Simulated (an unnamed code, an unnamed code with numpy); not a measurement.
# Band extrema and thermoelectric coefficients of Zn4SeS3 (ordered alloy, x = 0.25, cubic ordering, run in its primitive cell, cell built by hand), part 2 of 2

How do electrons and holes move in Zn4SeS3 (ordered alloy, x = 0.25, cubic ordering, run in its primitive cell, cell built by hand)? Find the band edges, their curvature and the transport coefficients against doping.

unnamed code; DFT r2SCAN, scalar-relativistic, plane waves, PAW; PAW set soft_1.

So far, gap on the ground-state mesh (eV): step 2 (a first look on a coarse mesh) 2.44; step 3 (relaxing cell and atoms, smearing width 0.02 eV) 2.40. The relaxed cell has a = 5.459 Å (conventional setting).

The structure was built from a prototype and need not be the compound's stable phase.

### 5. Band mesh and path

A mesh of 8×8×8 points at fixed density shows where the extrema lie and feeds the interpolation.

input.yaml

```yaml
crystal:
  lattice:
    - [5.4591362041, 0.0, 0.0]
    - [0.0, 5.4591362041, 0.0]
    - [0.0, 0.0, 5.4591362041]
  atoms:
    - { symbol: Se, position: [0.0, 0.0, 0.0] }
    - { symbol: S, position: [0.0, 0.5, 0.5] }
    - { symbol: S, position: [0.5, 0.0, 0.5] }
    - { symbol: S, position: [0.5, 0.5, 0.0] }
    - { symbol: Zn, position: [0.2563460174, 0.2563460174, 0.2563460174] }
    - { symbol: Zn, position: [0.2563460174, 0.7436539826, 0.7436539826] }
    - { symbol: Zn, position: [0.7436539826, 0.2563460174, 0.7436539826] }
    - { symbol: Zn, position: [0.7436539826, 0.7436539826, 0.2563460174] }
kpoints:
  mp_grid: { grid: [4, 4, 4] }
  band_path:
    path:
      - [[0.0, 0.0, 0.0], [0.0, 0.5, 0.0], [0.5, 0.5, 0.0], [0.0, 0.0, 0.0], [0.5, 0.5, 0.5], [0.0, 0.5, 0.0]]
      - [[0.5, 0.5, 0.5], [0.5, 0.5, 0.0]]
    npoints: 8
hamiltonian:
  xc: r2scan
  pseudopotentials: { kind: paw, paw: { folder: soft_1 } }
scf:
  occupations: { method: gaussian, width: 0.01 }
  n_extra_bands: 14
output:
  eigenvalues: true
  boltztrap: { nscf_kmesh: [8, 8, 8] }
checkpoint:
  read: start.run
  write: ck
  compress: false
  write_wavefunctions: false
  write_every: 100000
```

The run is started by

```sh
$ dft run input.yaml --threads 8 --pin off --max-ram 16384MiB --backend cpu --events-out ev --progress --plain --runs-dir out
```

Numbers of over 12 decimals in the logs are rounded to 6 here.

What it wrote:

```text
[...]
Crystal: 8 atoms, lattice volume = 162.694 Å³
Basis set: ecut = 500 eV, 4139 PW (Γ), exchange–correlation on 160×160×160 points (64 copies of the dense FFT grid, shifted against one another)
Bands: 55, of which v1, the nominal top of the filled ones, is band 41 counted from 1 (40 counted from 0)
Symmetry: 24 space group operations
[...]
k-points: 10 of 64 (time reversal used)
[...]
Stability of the state it starts from, as read at its close in the unpolarized treatment: not read negative (Ritz values of 1 − χ₀K, real part plus size of imaginary part, from 1.1 to 2.2, by its mixing steps under the symmetry group of the SCF that read it)
[...]
SCF iter   3: F=-21505.808751 eV  HF=-21505.808751 eV  |F-HF|=4.98e-10  |Δ(HF+E_count)|=   1.08e-9  Δρ=9.13e-7  dr2=6.51e-10  dr2_τ=2.58e-11  ethr=3.61e-12  ⟨swp⟩=1.0  Hψ=1349  notcnv=0
SCF 1 converged in 3 iterations: F = -21505.808751 eV  dr2 = 6.51e-10
[...]
NSCF: frozen V_eff on 50 k-points
[...]
SCF converged after 3 iterations
Free energy (F): -21505.808751 eV
[...]
Internal energy: -21505.808751 eV  (E = F + TS)
E sigma→0 (E₀):  -21505.808751 eV
Fermi energy:    7.004484 eV
[...]
--- Band table (eV; the first three rows and the last of 10) ---
  k-point 0: bands = [... 37 lower, 3.5794, 5.8065, 5.8065, 5.8065, 8.2025, 9.2109, 9.5114, 9.5114, ... 10 higher]
  k-point 1: bands = [... 37 lower, 3.7741, 4.7322, 5.3877, 5.3877, 9.3153, 9.7533, 10.2230, 10.3609, ... 10 higher]
  k-point 2: bands = [... 37 lower, 4.3340, 4.3340, 4.6922, 4.6922, 10.3907, 10.5074, 10.7053, 10.7708, ... 10 higher]
  k-point 9: bands = [... 37 lower, 4.7589, 5.1762, 5.1762, 5.1762, 9.3294, 9.3294, 9.3294, 9.6108, ... 10 higher]
```

Wall time 14 s (8 threads of Intel Xeon at 2.70GHz, shared host); peak memory 1.2 GiB.

The electronic bands at the labelled points (eV, zero at the Fermi level of the run; v1 is the highest filled band, c1 the lowest empty one):

```tsv
point	v4	v3	v2	v1	c1	c2	c3	c4
Γ	-3.42	-1.20	-1.20	-1.20	1.20	2.21	2.51	2.51
halfway	-3.23	-2.27	-1.62	-1.62	2.31	2.75	3.22	3.36
X	-2.67	-2.67	-2.31	-2.31	3.39	3.50	3.70	3.77
halfway	-3.02	-2.83	-2.20	-2.03	3.79	3.85	4.31	4.39
M	-2.41	-2.27	-1.97	-1.97	3.83	3.83	4.08	4.09
halfway	-3.09	-3.02	-2.07	-1.41	2.75	3.19	3.58	3.71
Γ	-3.42	-1.20	-1.20	-1.20	1.20	2.21	2.51	2.51
halfway	-2.85	-2.85	-1.67	-1.67	2.55	3.33	3.40	3.40
R	-2.25	-1.83	-1.83	-1.83	2.33	2.33	2.33	2.61
halfway	-2.49	-2.38	-2.27	-2.10	3.10	3.25	3.92	4.05
X	-2.67	-2.67	-2.31	-2.31	3.39	3.50	3.70	3.77
jump to R	-2.25	-1.83	-1.83	-1.83	2.33	2.33	2.33	2.61
halfway	-2.38	-2.26	-1.94	-1.94	3.09	3.09	3.11	3.41
M	-2.41	-2.27	-1.97	-1.97	3.83	3.83	4.08	4.09
```

The path shows a direct gap of 2.40 eV (valence top at Γ, conduction bottom at Γ).

### 6. Effective masses

The curvature is taken from levels at small steps around each extremum, in 13 directions and at two step lengths.

input.yaml, the sections that differ from step 5:

```yaml
kpoints:
  mp_grid: { grid: [4, 4, 4] }
output:
  eigenvalues: true
  eigenstates:
    kpoints:
      - [0.0, 0.0, 0.0]
      - [0.006950788, 0.0, 0.0]
      - [0.0, 0.006950788, 0.0]
      - [0.0, 0.0, 0.006950788]
      - [0.004914949, 0.004914949, 0.0]
      - [0.004914949, -0.004914949, 0.0]
      - [0.004914949, 0.0, 0.004914949]
      - [0.004914949, 0.0, -0.004914949]
      [... 98 more points cut here ...]
# crystal, hamiltonian, scf, checkpoint: as in step 5
```

What it wrote:

```text
[...]
Crystal: 8 atoms, lattice volume = 162.694 Å³
Basis set: ecut = 500 eV, 4139 PW (Γ), exchange–correlation on 160×160×160 points (64 copies of the dense FFT grid, shifted against one another)
Bands: 55, of which v1, the nominal top of the filled ones, is band 41 counted from 1 (40 counted from 0)
Symmetry: 24 space group operations
[...]
k-points: 10 of 64 (time reversal used)
[...]
SCF iter   3: F=-21505.808751 eV  HF=-21505.808751 eV  |F-HF|=4.98e-10  |Δ(HF+E_count)|=   1.08e-9  Δρ=9.13e-7  dr2=6.51e-10  dr2_τ=2.58e-11  ethr=3.61e-12  ⟨swp⟩=1.0  Hψ=1349  notcnv=0
SCF 1 converged in 3 iterations: F = -21505.808751 eV  dr2 = 6.51e-10
[...]
SCF converged after 3 iterations
Free energy (F): -21505.808751 eV
[...]
Internal energy: -21505.808751 eV  (E = F + TS)
E sigma→0 (E₀):  -21505.808751 eV
Fermi energy:    7.004484 eV
[...]
--- Band table (eV; the first three rows and the last of 10) ---
  k-point 0: bands = [... 37 lower, 3.5794, 5.8065, 5.8065, 5.8065, 8.2025, 9.2109, 9.5114, 9.5114, ... 10 higher]
  k-point 1: bands = [... 37 lower, 3.7741, 4.7322, 5.3877, 5.3877, 9.3153, 9.7533, 10.2230, 10.3609, ... 10 higher]
  k-point 2: bands = [... 37 lower, 4.3340, 4.3340, 4.6922, 4.6922, 10.3907, 10.5074, 10.7053, 10.7708, ... 10 higher]
  k-point 9: bands = [... 37 lower, 4.7589, 5.1762, 5.1762, 5.1762, 9.3294, 9.3294, 9.3294, 9.6108, ... 10 higher]
```

Elapsed: 24 s, on 8 threads; peak memory 1.4 GiB; 3 min of CPU time.

Numbers from this step:

| Item | Value |
| --- | --- |
| gap | 2.396 eV |
| least direct gap at the extrema | 2.396 eV |

Principal masses from central differences at 0.008 and 0.03 1/Å; none where several bands meet, where no mass tensor could be fitted or where the gap at the point is too small for a parabola. Band extrema:

```tsv
band	point	k1	k2	k3	valleys in the zone	degeneracy	E - E_VBM (eV)	direct gap there (eV)	m1 (m_e)	m2 (m_e)	m3 (m_e)	DOS mass of one valley (m_e)	conductivity mass (m_e)	non-parabolicity (1/eV)
conduction	Γ	0	0	0	1	1	2.396	2.396	0.181	0.181	0.181	0.181	0.181	-
valence	Γ	0	0	0	1	3	0	2.396	-	-	-	-	-	-
```

Cartesian directions of the cell. Directional masses, by row:

```tsv
band	point	branch from the edge	offset from the edge (eV)	m along 100 (m_e)	m along 010 (m_e)	m along 001 (m_e)	m along 110 (m_e)	m along 101 (m_e)	m along 011 (m_e)	m along 111 (m_e)
conduction	Γ	1	0	0.181	0.181	0.181	0.181	0.181	0.181	0.181
valence	Γ	1	0	0.666	0.666	0.666	3.38	3.38	3.38	1.43
valence	Γ	2	0	0.666	0.666	0.666	0.664	0.664	0.664	1.43
valence	Γ	3	0	0.192	0.192	0.192	0.156	0.156	0.156	0.147
```

Band alignment, in eV, zero at the valence-band maximum:

```tsv
	energy (eV)
conduction Γ	2.40
valence Γ	0.00
valence Γ	0.00
valence Γ	0.00
```

The refined gap is 2.396 eV, within a few meV of the value on the ground-state mesh. The valence top is threefold here, which spin–orbit coupling would split.

### 7. Boltzmann transport at constant relaxation time

The bands are interpolated by star functions and summed on a fine mesh. With rigid bands and one relaxation time τ, the Seebeck coefficient is free of τ and the conductivities scale with it.

This step: DFT r2SCAN, scalar-relativistic, plane waves, PAW; PAW set soft_1 (unnamed code with numpy post-processing).

This step gave:

```
hole density-of-states mass at 300 K     : 1.71 m_e, all valleys
electron density-of-states mass at 300 K : 0.199 m_e, all valleys; rough where light
gap used                                 : 2.396 eV
```

Rigid bands, constant relaxation time; rows that the mesh does not resolve are left out; x, y and z agree. Transport, by row, the first 40 of 44 rows:

```tsv
T (K)	doping (cm^-3, + holes)	mu - E_VBM (eV)	S x (uV/K)	sigma/tau x (1/(Ω m s))	kappa_e/tau x (W/(m K s))	S² sigma/tau x (W/(m K² s))	R_H, B along z (cm³/C)	Lorenz number (1e-8 V²/K²)	conductivity mass (m_e)	minority/majority carriers	mean S with tau ~ 1/DOS (uV/K)
300	-1.00e21	3.495	-13.7	5.51e19	4.25e14	1.04e10	-0.00574	2.57	0.511	1.10e-60	15.8
300	-3.00e20	3.042	-12.5	2.58e19	1.86e14	4.02e9	-0.0203	2.41	0.327	1.50e-52	3.1
300	-1.00e20	2.748	-29.3	1.10e19	8.15e13	9.41e9	-0.0628	2.48	0.257	3.80e-47	-8.5
300	-3.00e18	2.416	-199.6	4.13e17	2.38e12	1.65e10	-2.07	1.92	0.204	4.90e-40	-154.9
300	-1.00e18	2.379	-287.9	1.38e17	7.72e11	1.15e10	-6.23	1.86	0.204	6.00e-39	-238.9
300	-1.00e17	2.316	-483.2	1.38e16	7.62e10	3.24e9	-62.4	1.83	0.203	6.90e-37	-433.2
300	1.00e17	0.1636	788	3.60e15	2.04e10	2.24e9	71.6	1.89	0.782	7.00e-37	710
300	1.00e18	0.104	589.7	3.60e16	2.04e11	1.25e10	7.16	1.89	0.782	7.00e-39	512.1
300	3.00e18	0.0754	495.5	1.08e17	6.12e11	2.65e10	2.38	1.89	0.782	7.70e-40	418.6
300	1.00e19	0.0434	393	3.59e17	2.03e12	5.55e10	0.71	1.88	0.784	6.70e-41	318.8
300	3.00e19	0.0128	301.4	1.07e18	6.04e12	9.74e10	0.233	1.88	0.788	6.80e-42	234.5
300	1.00e20	-0.0259	205.1	3.55e18	2.01e13	1.49e11	0.0669	1.89	0.794	4.60e-43	156.5
300	3.00e20	-0.0754	123.6	1.06e19	6.53e13	1.62e11	0.021	2.06	0.799	2.20e-44	89.1
300	1.00e21	-0.1713	67.7	3.36e19	2.43e14	1.54e11	0.00604	2.42	0.84	1.70e-46	30
600	-3.00e20	3.035	-30.9	2.54e19	3.64e14	2.43e10	-0.0204	2.38	0.332	2.10e-26	-0.8
600	-1.00e20	2.74	-58.2	1.09e19	1.49e14	3.70e10	-0.0622	2.27	0.259	1.90e-23	-27.6
600	-3.00e19	2.548	-114.3	3.71e18	4.62e13	4.85e10	-0.208	2.08	0.228	2.60e-21	-86.5
600	-1.00e19	2.444	-188.4	1.30e18	1.50e13	4.60e10	-0.625	1.93	0.218	5.70e-20	-154.3
600	-3.00e18	2.364	-283.9	3.95e17	4.39e12	3.18e10	-2.08	1.85	0.214	9.00e-19	-243.6
600	-1.00e18	2.302	-376.1	1.32e17	1.45e12	1.87e10	-6.25	1.82	0.213	9.00e-18	-333.5
600	-1.00e17	2.18	-573.4	1.33e16	1.44e11	4.36e9	-62.5	1.81	0.213	9.40e-16	-529.8
600	1.00e17	0.3914	884.2	3.48e15	4.11e10	2.72e9	64.2	1.97	0.809	9.50e-16	821.4
600	1.00e18	0.2722	685.8	3.48e16	4.11e11	1.64e10	6.41	1.97	0.809	9.40e-18	623
600	3.00e18	0.2153	591.2	1.04e17	1.23e12	3.65e10	2.14	1.97	0.809	1.00e-18	528.6
600	1.00e19	0.1525	487.7	3.48e17	4.12e12	8.28e10	0.64	1.97	0.81	9.30e-20	425.5
600	3.00e19	0.0941	393.9	1.04e18	1.24e13	1.62e11	0.213	1.98	0.81	1.00e-20	332.8
600	1.00e20	0.0265	293	3.47e18	4.18e13	2.97e11	0.0631	2.01	0.813	8.20e-22	234.7
600	3.00e20	-0.0452	206.1	1.03e19	1.30e14	4.38e11	0.0206	2.09	0.819	6.80e-23	151.9
600	1.00e21	-0.1544	128.1	3.37e19	4.50e14	5.53e11	0.00599	2.23	0.837	2.50e-24	81.8
900	-3.00e20	3.023	-47.6	2.50e19	5.33e14	5.65e10	-0.0206	2.37	0.338	1.50e-17	-5.1
900	-1.00e20	2.726	-85.6	1.06e19	2.05e14	7.75e10	-0.0626	2.15	0.266	2.10e-15	-46.1
900	-3.00e19	2.522	-155.7	3.57e18	6.29e13	8.64e10	-0.209	1.96	0.237	9.80e-14	-118.4
900	-1.00e19	2.399	-237.7	1.24e18	2.07e13	6.98e10	-0.628	1.86	0.228	1.40e-12	-198
900	-3.00e18	2.292	-336.7	3.76e17	6.15e12	4.26e10	-2.09	1.82	0.225	1.90e-11	-294.7
900	-1.00e18	2.203	-429.9	1.26e17	2.04e12	2.33e10	-6.28	1.8	0.224	1.80e-10	-387.1
900	-1.00e17	2.022	-627.7	1.26e16	2.04e11	4.97e9	-62.8	1.8	0.224	1.90e-8	-584.5
900	1.00e17	0.6414	943.8	3.42e15	6.01e10	3.05e9	61.3	1.95	0.823	1.90e-8	881.7
900	1.00e18	0.4628	745.4	3.42e16	6.01e11	1.90e10	6.13	1.95	0.823	1.90e-10	683.3
900	3.00e18	0.3775	650.8	1.03e17	1.80e12	4.35e10	2.04	1.95	0.823	2.10e-11	588.7
900	1.00e19	0.2837	547.2	3.42e17	6.02e12	1.02e11	0.613	1.95	0.824	1.80e-12	485.3
```

Mean of the diagonal. The Seebeck coefficient by p-type doping:

```tsv
p-type doping (cm^-3)	300 K (μV/K)	600 K (μV/K)	900 K (μV/K)
1.0e17	788	884	944
1.0e18	590	686	745
3.0e18	496	591	651
1.0e19	393	488	547
3.0e19	301	394	453
1.0e20	205	293	351
3.0e20	124	206	261
1.0e21	67.7	128	171
```

The density of states has structure finer than the step of the table below, so its rows give means over 0.2 eV, whole bins alone (the curve runs from -1.5 to 3.88 eV). Peaks (eV: height): -1.48: 9.78, -1.26: 6.49, -0.74: 9.53.

Density of states against energy, zero at the valence-band maximum; means over each step:

```tsv
energy (eV)	density of states (states/eV/cell)
-1.4	6.96
-1.2	5.65
-1.0	4.50
-0.8	6.23
-0.6	4.11
-0.4	2.64
-0.2	1.83
0.0	0.325
0.2	0
0.4	0
0.6	0
0.8	0
1.0	0
1.2	0
1.4	0
1.6	0
1.8	0
2.0	0
2.2	0
2.4	0.0113
2.6	0.0501
2.8	0.0897
3.0	0.134
3.2	0.207
3.4	0.324
3.6	0.855
```

Settings: bands on 8×8×8 points, 274 star functions (5 a point), sums on 55×55×55; no shift of the gap.

The thermal density-of-states mass of electrons, 0.20 mₑ, agrees with 0.18 mₑ from the curvature and the valley count.

### 8. Summary of results

| Item | Value |
| --- | --- |
| gap | 2.396 eV, direct |
| valence-band maximum | Γ |
| conduction-band minimum | Γ |
| electron masses (mₑ) | 0.181, 0.181, 0.181 |
| hole masses along [100], from the top branch down (mₑ) | 0.666, 0.666, 0.192 |
| hole masses along [111], from the top branch down (mₑ) | 1.43, 1.43, 0.147 |
| Seebeck coefficient at 300 K, p-type 1e19 cm⁻³ (x, y, z) | 393, 393, 393 µV/K |

Zn4SeS3 (ordered alloy, x = 0.25, cubic ordering, run in its primitive cell, cell built by hand) has a direct gap of 2.40 eV at this level, from Γ to Γ, with conductivity masses of 0.18 mₑ (from the curvature) for electrons and 0.78 mₑ (thermal average) for holes. The conduction valley is nearly isotropic. The valence top is 3-fold degenerate, so holes have several branches whose masses depend on direction. Spin–orbit coupling, left out here, would split a branch off, which lowers the hole density of states and the p-type Seebeck coefficient. At 1e20 cm⁻³ and 300 K the power factor over τ is larger for holes, by a factor of 16; equal relaxation times are assumed, which favours heavy bands. In a two-band k·p picture mₑ/m* = 1 + E_P/E_g, which gives a Kane energy of 11 eV: the mass scales with the gap, so a level that opens the gap makes the electrons heavier. Between 1e17 and 1e18 cm⁻³ the Seebeck coefficient of holes falls by 198 µV/K, the (k/e) ln 10 = 198 µV/K a decade of a non-degenerate gas. The Lorenz number goes from 1.89 there (1.86 for one parabolic band at constant τ) to 2.42 at 1e21 cm⁻³, near the degenerate limit of 2.44, in 1e-8 V²/K². Semilocal functionals usually give gaps that are too small, and light masses that are too light along with them. Spin–orbit coupling is left out, which can shift and split bands of the heavier elements. The PAW files were made for PBE, whichever functional acts on the valence electrons. One small ordered cell stands for the alloy; a random alloy has other splittings and another bowing.

[Launcher and loader lines and one remark on files are left out of these logs.]

[Logs are printed without paths, hosts, clocks, repeated set-up lines and the standing remarks that a program may print on its own settings, such as how far it seeks lower states.]

[Hosts, paths, dates, database ids (printed as entryN), source tags and the programs' standing remarks are cut or masked in the printed files.]
